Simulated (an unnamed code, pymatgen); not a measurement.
# What cell gives these lines?

Radiation: neutrons of λ = 2.52 Å. One phase. Its formula is FeNiBr6. Its calculated density is 4.86 g/cm³.

Simulated with pymatgen: kinematic powder neutron diffraction, constant wavelength, bound coherent scattering lengths of natural elements, Lorentz factor 1/(sin² θ cos θ), nuclear scattering alone; isotropic B of 0.46 Å² (Br), 0.42 Å² (Ni) and 0.54 Å² (Fe). In this Laue class inequivalent planes fall at the same angle; a line is named by one strong member, which may differ between radiations. Listed are lines of intensity 0.1 or more between 0° and 60°.

2θ in degrees (relative intensity): 27.578 (0.4), 31.398 (58), 43.754 (16), 52.681 (6.3), 53.593 (100), 56.939 (5.9)

**Task.** Index the lines, give the cell and say what the absences tell of the space group.

A cell with hexagonal axes accounts for every line: 1/d² = 4(h² + hk + k²)/(3a²) + l²/c². Least squares over the listed lines gives 4/(3a²) = 0.032338 and 1/c² = 0.003445 Å⁻².

```
2θ (°)  1/d² obs  hkl  1/d² calc
27.578   0.03578  101    0.03578
31.398   0.04612  012    0.04612
43.754   0.08745  104    0.08745
52.681   0.12401  006    0.12401
53.593   0.12802  113    0.12802
56.939   0.14313  202    0.14313
```

Cell: a = 6.4211 Å, c = 17.0383 Å; volume 608.4 Å³.

All indices obey -h+k+l=3n, so the lattice is rhombohedrally centred (R). The space group sets no further condition on zones or rows. Absences alone leave R3, R-3, R32, R3m and R-3m; intensities must choose among them.

Z = ρV/(1.6605 M) = 4.86 × 608.4/(1.6605 × 593.96) = 3.00, so Z = 3.

Structure used (FeNiBr6, R-3 (no. 148)):

| site | atom | x | y | z |
| --- | --- | --- | --- | --- |
| 18f | Br | 0.3590 | 0.0054 | 0.2506 |
| 3a | Ni | 0 | 0 | 0 |
| 3b | Fe | 1/3 | 2/3 | 1/6 |

A made-up structure: cell and coordinates come from a PBE relaxation of a made-up starting structure.

Wall times of the underlying runs (FeNiBr6), all on 4 threads of Arm Neoverse V1, shared host:

| program | run | level | atoms | k-mesh | cutoff | wall time |
| --- | --- | --- | --- | --- | --- | --- |
| pymatgen | neutron powder pattern | – | – | – | – | 1.6 s |
| unnamed code | cell relaxation | PBE, spin-polarised | 8 | 5×5×5 | 420 eV | 91 s |

[Logs are printed without paths, hosts, clocks, repeated set-up lines and the standing remarks that a program may print on its own settings, such as how far it seeks lower states.]

[A formula made up here can match a known compound.]
